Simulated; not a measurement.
# Current across vacuum gaps: Ag(111) / 4.0 Å vacuum / Ag(111) and others

Aim: how fast does the conductance fall with the vacuum gap, starting from Ag(111) / 4.0 Å vacuum / Ag(111)?

Program: an electronic-structure code. Level of theory: plane-wave DFT, PBE, PAW files; density and current solved under bias between two reservoirs (Landauer), atoms on ideal sites; PAW set soft_1. Results are calculated unless marked as measured.

## 1. Set-up

The cell holds 22 atoms: 22 Ag. Cell: a = 2.889 Å, b = 2.889 Å, c = 65.183 Å, α = 90.0°, β = 90.0°, γ = 120.0°. It derives from Ag. Regions: left lead, 11 atoms (11 Ag); right lead, 11 atoms (11 Ag). Vacuum lies along c.

## 2. Gap of 4.0 Å

The density is solved on a 8×8 mesh with one point along the slab's normal, since vacuum closes the cell; the transmission takes a finer 16×16 mesh, because tunnelling weighs small parts of the zone. The current is taken at 300 K, and the energy step of 0.036 eV resolves that Fermi function; the density is filled with the wider smearing of 0.1 eV, which the coarser mesh needs. The outer part of each lead acts as a reservoir.

Contents of input.yaml:

```yaml
crystal:
  lattice:
    - [2.8893797293, 0.0, 0.0]
    - [-1.4446898646, 2.5022762467, 0.0]
    - [0.0, 0.0, 65.1833733993]
  atoms:
    - { symbol: Ag, position: [0.0, 0.0, 0.1073893485] }
    - { symbol: Ag, position: [0.3333333333, 0.6666666667, 0.1435821465] }
    - { symbol: Ag, position: [0.6666666667, 0.3333333333, 0.1797749446] }
    - { symbol: Ag, position: [0.0, 0.0, 0.2159677426] }
    - { symbol: Ag, position: [0.3333333333, 0.6666666667, 0.2521605407] }
    - { symbol: Ag, position: [0.6666666667, 0.3333333333, 0.2883533387] }
    - { symbol: Ag, position: [0.0, 0.0, 0.3245461368] }
    - { symbol: Ag, position: [0.3333333333, 0.6666666667, 0.3607389348] }
    - { symbol: Ag, position: [0.6666666667, 0.3333333333, 0.3969317329] }
    - { symbol: Ag, position: [0.0, 0.0, 0.433124531] }
    - { symbol: Ag, position: [0.3333333333, 0.6666666667, 0.469317329] }
    - { symbol: Ag, position: [0.0, 0.0, 0.530682671] }
    - { symbol: Ag, position: [0.3333333333, 0.6666666667, 0.566875469] }
    - { symbol: Ag, position: [0.6666666667, 0.3333333333, 0.6030682671] }
    - { symbol: Ag, position: [0.0, 0.0, 0.6392610652] }
    - { symbol: Ag, position: [0.3333333333, 0.6666666667, 0.6754538632] }
    - { symbol: Ag, position: [0.6666666667, 0.3333333333, 0.7116466613] }
    - { symbol: Ag, position: [0.0, 0.0, 0.7478394593] }
    - { symbol: Ag, position: [0.3333333333, 0.6666666667, 0.7840322574] }
    - { symbol: Ag, position: [0.6666666667, 0.3333333333, 0.8202250554] }
    - { symbol: Ag, position: [0.0, 0.0, 0.8564178535] }
    - { symbol: Ag, position: [0.3333333333, 0.6666666667, 0.8926106515] }
kpoints:
  mp_grid: { grid: [8, 8, 1] }
hamiltonian:
  xc: pbe
  pseudopotentials: { kind: paw, paw: { folder: soft_1 } }
scf:
  occupations: { method: fermi_dirac, width: 0.1 }
  max_iter: 80
output:
  current_voltage:
    leads: [[4, 5], [15, 16]]
    bias: [0.4, 0.8]
    kmesh: [16, 16]
    de: 0.036
    electrode_ends: [10, 11]
  write_potential: true
  write_density: true
  volumetric_format: npy
  elf: true
```

The run is started by

```bash
$ dft run input.yaml --threads 4 --pin off --max-ram 15360MiB --backend cpu --events-out ev --progress --plain --runs-dir out
```

Numbers of over 12 decimals in the logs are rounded to 6 here.

Log:

```text
Engine: dft, x86_64-unknown-linux-gnu
Pseudopotentials: kind: paw
Pseudopotential: Ag, paw, valence charge 19, recommended cutoff 420 eV (normal), soft_1/Ag.paw
Functional definition: PBE
  parameter kappa = 0.804
  parameter beta = 0.066725
  exchange = pbe_x(kappa = kappa, mu = beta*pi^2/3)
  correlation = pbe_c(beta = beta)
Crystal: 22 atoms, lattice volume = 471.278 Å³
Basis set: ecut = 420 eV, 9205 PW (Γ)
Bands: 251, of which v1, the nominal top of the filled ones, is band 209 counted from 1 (208 counted from 0)
Symmetry: 12 space group operations
Space group: P-3m1 (ITA 164), of the structure as read, at distance tolerance 7.8e-5 Å
k-points: 10 of 64
Non-local potential: Ag, projectors of the file, l = 0: 3, l = 1: 2, l = 2: 2, l = 3: 1
PAW form: soft (Blöchl's): semilocal exchange-correlation on the pseudo side does not see the compensation charge
PAW one-centre angular grid: Ag, 590 points (default); XC on 64 Gauss nodes
Initial density: superposition of atomic densities (neutral atoms: chi_scale 0, normalization atom)
Initial wavefunctions: pseudopotential atomic-orbital guess
Functional: x = pbe(κ = 0.804, μ = 0.219515), c = pbe(β = 0.066725)
SCF iter   1: F=—  HF=-166997.020230 eV  |F-HF|=—  |Δ(HF+E_count)|=         —  Δρ=6.12e-2  dr2=2.00e1  ethr=3.10e-3  ⟨swp⟩=5.3  Hψ=8013  notcnv=0  defer=154
preconditioner: auto → LDOS  [metal: Δε(μ)=0.080 eV  Ē_g=10.092 eV  σ=0.100 eV  W_gap=0.19  n_scr=168 (ndim 8)  ℏωp=26.6 eV  f_vac=0.192  D(μ)=7.98/eV (n_scr^D=36)  β→1.0]
SCF iter   2: F=—  HF=-166999.340940 eV  |F-HF|=—  |Δ(HF+E_count)|=    2.32e0  Δρ=8.13e-2  dr2=2.50e1  ethr=3.10e-3  ⟨swp⟩=2.3  Hψ=5145  notcnv=0  defer=264
SCF iter   3: F=—  HF=-166991.860372 eV  |F-HF|=—  |Δ(HF+E_count)|=    7.48e0  Δρ=8.25e-3  dr2=1.77e-1  ethr=3.10e-3  ⟨swp⟩=2.4  Hψ=4696  notcnv=0  defer=264
SCF iter   4: F=—  HF=-166991.879014 eV  |F-HF|=—  |Δ(HF+E_count)|=   1.86e-2  Δρ=1.48e-3  dr2=1.12e-2  ethr=4.23e-5  ⟨swp⟩=2.0  Hψ=4914  notcnv=0  defer=260
SCF iter   5: F=—  HF=-166991.879287 eV  |F-HF|=—  |Δ(HF+E_count)|=   2.73e-4  Δρ=7.84e-4  dr2=2.55e-3  ethr=2.68e-6  ⟨swp⟩=2.3  Hψ=4183  notcnv=0  defer=260
SCF iter   6: F=—  HF=-166991.879366 eV  |F-HF|=—  |Δ(HF+E_count)|=   7.90e-5  Δρ=1.70e-4  dr2=9.45e-5  ethr=6.11e-7  ⟨swp⟩=2.3  Hψ=4073  notcnv=0  defer=260
SCF iter   7: F=—  HF=-166991.879593 eV  |F-HF|=—  |Δ(HF+E_count)|=   2.26e-4  Δρ=6.22e-5  dr2=2.13e-5  ethr=2.26e-8  ⟨swp⟩=2.6  Hψ=4611  notcnv=0  defer=260
SCF iter   8: F=—  HF=-166991.879592 eV  |F-HF|=—  |Δ(HF+E_count)|=   3.33e-7  Δρ=1.37e-5  dr2=7.32e-7  ethr=5.11e-9  ⟨swp⟩=2.1  Hψ=3472  notcnv=0  defer=260
SCF iter   9: F=—  HF=-166991.879593 eV  |F-HF|=—  |Δ(HF+E_count)|=   5.81e-7  Δρ=5.82e-6  dr2=1.79e-7  ethr=2.39e-11  ⟨swp⟩=13.5  Hψ=11626  notcnv=0
SCF iter  10: F=-166991.879593 eV  HF=-166991.879593 eV  |F-HF|=2.15e-9  |Δ(HF+E_count)|=   1.63e-9  Δρ=1.43e-6  dr2=9.22e-9  ethr=2.39e-11  ⟨swp⟩=2.8  Hψ=5310  notcnv=0
SCF 1 converged in 10 iterations: F = -166991.879593 eV  dr2 = 9.22e-9
  greatest PAW one-centre occupation: 1.001 electrons in one spin orbital (limit 2), on the Ag atom at site 13 (counted from 0), in its partial waves of l = 0
bias +0 V, iteration  1: dr2 4.42e-2 eV, mean Fermi level 12.8196 eV
bias +0 V, iteration  2: dr2 1.96e-3 eV, mean Fermi level 12.8149 eV
bias +0 V, iteration  3: dr2 4.16e-4 eV, mean Fermi level 12.8188 eV
bias +0 V, iteration  4: dr2 1.41e-5 eV, mean Fermi level 12.8187 eV
bias +0 V, iteration  5: dr2 1.01e-6 eV, mean Fermi level 12.8191 eV
bias +0 V, iteration  6: dr2 1.19e-7 eV, mean Fermi level 12.8194 eV
bias +0 V, iteration  7: dr2 9.61e-9 eV, mean Fermi level 12.8196 eV
bias +0.4 V, iteration  1: dr2 3.91e1 eV, mean Fermi level 12.8372 eV
bias +0.4 V, iteration  2: dr2 4.87e0 eV, mean Fermi level 12.8222 eV
bias +0.4 V, iteration  3: dr2 7.00e-2 eV, mean Fermi level 12.8218 eV
bias +0.4 V, iteration  4: dr2 1.58e-4 eV, mean Fermi level 12.8211 eV
bias +0.4 V, iteration  5: dr2 4.81e-5 eV, mean Fermi level 12.8209 eV
bias +0.4 V, iteration  6: dr2 2.99e-5 eV, mean Fermi level 12.8209 eV
bias +0.4 V, iteration  7: dr2 1.31e-6 eV, mean Fermi level 12.8209 eV
bias +0.4 V, iteration  8: dr2 1.15e-7 eV, mean Fermi level 12.8209 eV
bias +0.4 V, iteration  9: dr2 1.11e-8 eV, mean Fermi level 12.8209 eV
bias +0.8 V, iteration  1: dr2 5.35e-3 eV, mean Fermi level 12.8199 eV
bias +0.8 V, iteration  2: dr2 7.08e-4 eV, mean Fermi level 12.8184 eV
bias +0.8 V, iteration  3: dr2 5.24e-5 eV, mean Fermi level 12.8178 eV
bias +0.8 V, iteration  4: dr2 2.16e-5 eV, mean Fermi level 12.8178 eV
bias +0.8 V, iteration  5: dr2 1.41e-6 eV, mean Fermi level 12.8176 eV
bias +0.8 V, iteration  6: dr2 2.11e-7 eV, mean Fermi level 12.8176 eV
bias +0.8 V, iteration  7: dr2 2.18e-8 eV, mean Fermi level 12.8176 eV
transmission: 84 of 840 steps passed
transmission: 168 of 840 steps passed
[...]
transmission: 840 of 840 steps passed
WARN: The output density's exchange-correlation potential varies sharply where the density is thin. Do not read a vacuum level from v_tot or v_xc, or from such a field of the output density. On a cell that repeats whose density bears no net charge and no dipole along the vacuum's axis use v_es (v_loc + v_h of the components); under efield.dipole_correction with no amplitude use v_es + v_field, which holds any externa [...]
SCF converged after 10 iterations
Free energy (F): -166991.879593 eV
Harris-Foulkes:  -166991.879593 eV  (|F-HF|=2.15e-9)
Internal energy: -166991.623501 eV  (E = F + TS)
E sigma→0 (E₀):  -166991.751547 eV
Entropy (-TS):   -0.256092 eV (-11.641 meV/atom)
Fermi energy:    12.811593 eV
--- Per-component energies (eV) ---
  E_band       = -7022.168160
  E_kinetic    = 10292.811500
  E_local      = -717889.291292  (includes V_loc(G=0)·N_el)
  E_nonlocal   = 698.215705
  E_hartree    = 357655.243392
  E_xc         = -3499.559162
  E_vxc        = -4429.449065  (∫ρ·V_xc dr)
  E_paw        = -87019.924808  (= ΣΔE_a)
  E_vpaw       = -11004.986872  (= ΣTr[D̂ρ^β])
  E_aug_tail   = 0.008204  (compensation charges beyond the density's cutoff)
  E_ewald      = 272770.872959
  E_smearing   = -0.256092  (= −TS)
  E_closure    = 0.000000  (closes the sum)
  Σ components = -166991.879593   (vs F -166991.879593, Δ=0.00e0)
--- Band table (eV; the first three rows and the last of 10) ---
  k-point 0: bands = [... 205 lower, 9.8169, 9.8169, 9.8174, 9.8174, 9.8352, 9.8850, 9.8850, 9.8851, ... 38 higher]
  k-point 1: bands = [... 205 lower, 9.7824, 9.8344, 9.8351, 9.9046, 9.9048, 10.1310, 10.2487, 10.7317, ... 38 higher]
  k-point 2: bands = [... 205 lower, 9.9450, 9.9453, 9.9656, 10.4783, 10.5944, 11.1923, 11.3382, 11.9989, ... 38 higher]
  k-point 9: bands = [... 205 lower, 15.1616, 15.2797, 15.2999, 15.4629, 15.4941, 15.6998, 15.7257, 15.9652, ... 38 higher]
--- Current–voltage curve ---
  leads      : [4, 5] from 7.00 to 30.59 and [15, 16] from 34.59 to 58.18 Å, reservoirs outside 22.01 and 43.17
  electrodes : end at 30.59 and 34.59 Å
  density    : 266 bands, filled at a thermal energy of 1.000e-1 eV; current at 300 K
  bias (V)   current (A)   every other point   every other energy   edges, levels   drop (V)   electrons moved   misfit (meV)   iterations
        +0      0.0000e0            0.0000e0             0.0000e0        0.0000e0     +0.000            0.00e0           43.8   7
      +0.4     8.3648e-6           8.5758e-6            8.3648e-6      6.0708e-11     +0.325           6.33e-3           44.1   9
      +0.8     1.6020e-5           1.6631e-5            1.6020e-5        0.0000e0     +0.659           1.18e-2           46.4   7
  At 0 V the conductance is 2.1143e-5 S, 2.9244e14 S/m².
```

Wall time 3.7 min (4 threads of Intel Xeon Platinum 8175M at 2.50GHz (Skylake/Cascade Lake), shared host); peak memory 4.1 GiB.

Reading the cycles: dr2 is the Hartree energy of the density residual (eV), the measure of convergence; HF is the Harris–Foulkes estimate of the energy, which meets the free energy F at convergence.

Numbers from this step:

| Property | Result |
| --- | --- |
| free energy | -166991.8796 eV |
| energy at zero smearing | -166991.7515 eV |
| Fermi energy | 12.81 eV |
| conductance at 0 V | 2.92e14 S/m² |
| conductance at 0 V per cell | 0.2729 G₀ |
| current at 0.4 V | 8.36e-6 A |
| voltage drop at 0.4 V | 0.3250 V |
| current at 0.8 V | 1.60e-5 A |
| voltage drop at 0.8 V | 0.6594 V |
| cell area | 7.230 Å² |
| I/V at the lowest positive bias, per cell | 0.2699 G₀ |

Cell area 7.230 Å². Table of current through one cell, I by bias:

```csv
bias (V),"current through one cell, I (μA)"
0.000,0
0.400,8.36
0.800,16.0
```

Curves for up to five of the biases; the window between the two Fermi levels is ±V/2. Table of transmission per spin, zone mean by energy, zero at the mean Fermi level; read off at these points:

```csv
energy (eV),0 V,0.4 V,0.8 V
-0.684,-,-,0.222
-0.648,-,-,0.225
-0.576,-,-,0.231
-0.540,-,-,0.234
-0.504,-,-,0.237
-0.432,-,0.247,0.241
-0.396,-,0.250,0.240
-0.360,-,0.253,0.229
-0.324,-,0.256,0.232
-0.252,0.268,0.261,0.238
-0.216,0.272,0.258,0.241
-0.180,0.275,0.250,0.244
-0.108,0.280,0.258,0.252
-0.072,0.279,0.262,0.256
-0.036,0.267,0.266,0.260
0.000,0.271,0.270,0.264
0.036,0.275,0.273,0.268
0.072,0.279,0.277,0.271
0.108,0.282,0.281,0.274
0.180,0.290,0.288,0.274
0.216,0.293,0.292,0.266
0.252,0.297,0.295,0.270
0.324,-,0.298,0.276
0.360,-,0.284,0.279
0.396,-,0.287,0.280
0.432,-,0.291,0.272
0.504,-,-,0.273
0.540,-,-,0.277
0.576,-,-,0.281
0.648,-,-,0.288
0.684,-,-,0.292
```

Open channels of the leads at 0 V, zone mean against energy, zero at the Fermi level:

```csv
energy (eV),channels left,channels right
-0.288,0.832,0.832
-0.252,0.832,0.832
-0.216,0.832,0.832
-0.180,0.832,0.832
-0.144,0.832,0.832
-0.108,0.832,0.832
-0.072,0.832,0.832
-0.036,0.809,0.809
0.000,0.809,0.809
0.036,0.809,0.809
0.072,0.809,0.809
0.108,0.809,0.809
0.144,0.809,0.809
0.180,0.809,0.809
0.216,0.809,0.809
0.252,0.809,0.809
0.288,0.809,0.809
```

Table of Hartree potential energy less that at 0 V, planar mean by z:

```csv
z (Å),0.4 V (eV),0.8 V (eV)
0.0,-0.00373,3.4e-4
2.5,0.0865,0.179
5.0,0.172,0.348
7.5,0.197,0.393
10.0,0.196,0.387
12.5,0.186,0.368
15.0,0.176,0.350
17.5,0.160,0.320
20.0,0.158,0.317
22.5,0.159,0.322
25.0,0.155,0.315
27.5,0.172,0.346
30.0,0.162,0.324
32.5,0.0283,0.0764
35.0,-0.159,-0.314
37.5,-0.173,-0.352
40.0,-0.155,-0.318
42.5,-0.159,-0.326
45.0,-0.161,-0.329
47.5,-0.163,-0.331
50.0,-0.178,-0.358
52.5,-0.184,-0.372
55.0,-0.192,-0.388
57.5,-0.197,-0.397
60.0,-0.183,-0.359
62.5,-0.101,-0.191
65.0,-0.0103,-0.0128
```

ELF in the ca plane at fractional y = 0.667, with atoms of Ag within 0.2 Å of it. It is the smooth field of the valence electrons, not physical close to the nuclei.

Ten even steps from '0' (0.00) to '9' (0.78), each cell a mean:
```
22234432222222223443222344222222221100000000
22234432222222223443222344222222221100000000
22223322223332222332222233222233321110000000
22222222235654222222222222223466532110000000
22222222247975222222222222223689642110000000
22222222247985322222222222223689642110000000
22222222235664222222222222223566532110000000
22223322223432222332222232222344321110000000
```
Columns run along c (16.0 Å, from fractional 0.72 to 0.97 of the cell), rows up along a (2.9 Å). Atoms in or near the plane, at fractional coordinates: Ag at (0.78, 0.33), Ag at (0.89, 0.33).

Valence density in the ca plane at fractional y = 0.667, with atoms of Ag within 0.2 Å of it. It is the smooth field of the valence electrons, not physical close to the nuclei.

Ten steps, logarithmic in the rise over the least value, from '0' (0 e/Å³) to '9' (19 e/Å³), each cell a mean:
```
21124431111111112443112343211111100000000000
21124431111111112443212343211111100000000000
11123321123432112332111232211234210000000000
11111111136764211111111121112577521000000000
10011111258986211111001111113799741000000000
10011111258996311111001111114799741000000000
11111111246874211111111111112577631000000000
11122321123432112222111232111344310000000000
```
Columns run along c (16.0 Å, from fractional 0.72 to 0.97 of the cell), rows up along a (2.9 Å). Atoms in or near the plane, at fractional coordinates: Ag at (0.78, 0.33), Ag at (0.89, 0.33).

Electrostatic potential energy in the ca plane at fractional y = 0.667, with atoms of Ag within 0.2 Å of it. With pseudopotentials it is smooth inside the atoms' cores, unlike the true potential.

Ten even steps from '0' (-14 eV) to '9' (17 eV), each cell a mean:
```
78862258988888986225887423789888899999999999
68852258998888985225887323689888899999999999
88875578875347887557888656788643689999999999
89988888840003788888999888886100068999999999
99999898710510689999999989984034038999999999
99999999711620689999999999984045038999999999
99988888730002788888999888886100058999999999
88876578874236887557898656888532589999999999
```
Columns run along c (16.0 Å, from fractional 0.72 to 0.97 of the cell; values clipped at the 3rd and 97th percentile), rows up along a (2.9 Å). Atoms in or near the plane, at fractional coordinates: Ag at (0.78, 0.33), Ag at (0.89, 0.33).

I/V at 0.4 V is 0.2699 G0 per cell.

By hand: at 0.8 V the transmission averages 0.259 per spin between −V/2 and V/2, so I ≈ G0 T V = 7.748×10⁻⁵ S × 0.259 × 0.8 V = 1.6e-5 A, against 1.6e-5 A from the program's sum.

(Continued in part 2 of 2.)

[Logs are printed without paths, hosts, clocks, repeated set-up lines and the standing remarks that a program may print on its own settings, such as how far it seeks lower states.]

[Hosts, paths, dates, database ids (printed as entryN), source tags and the programs' standing remarks are cut or masked in the printed files.]
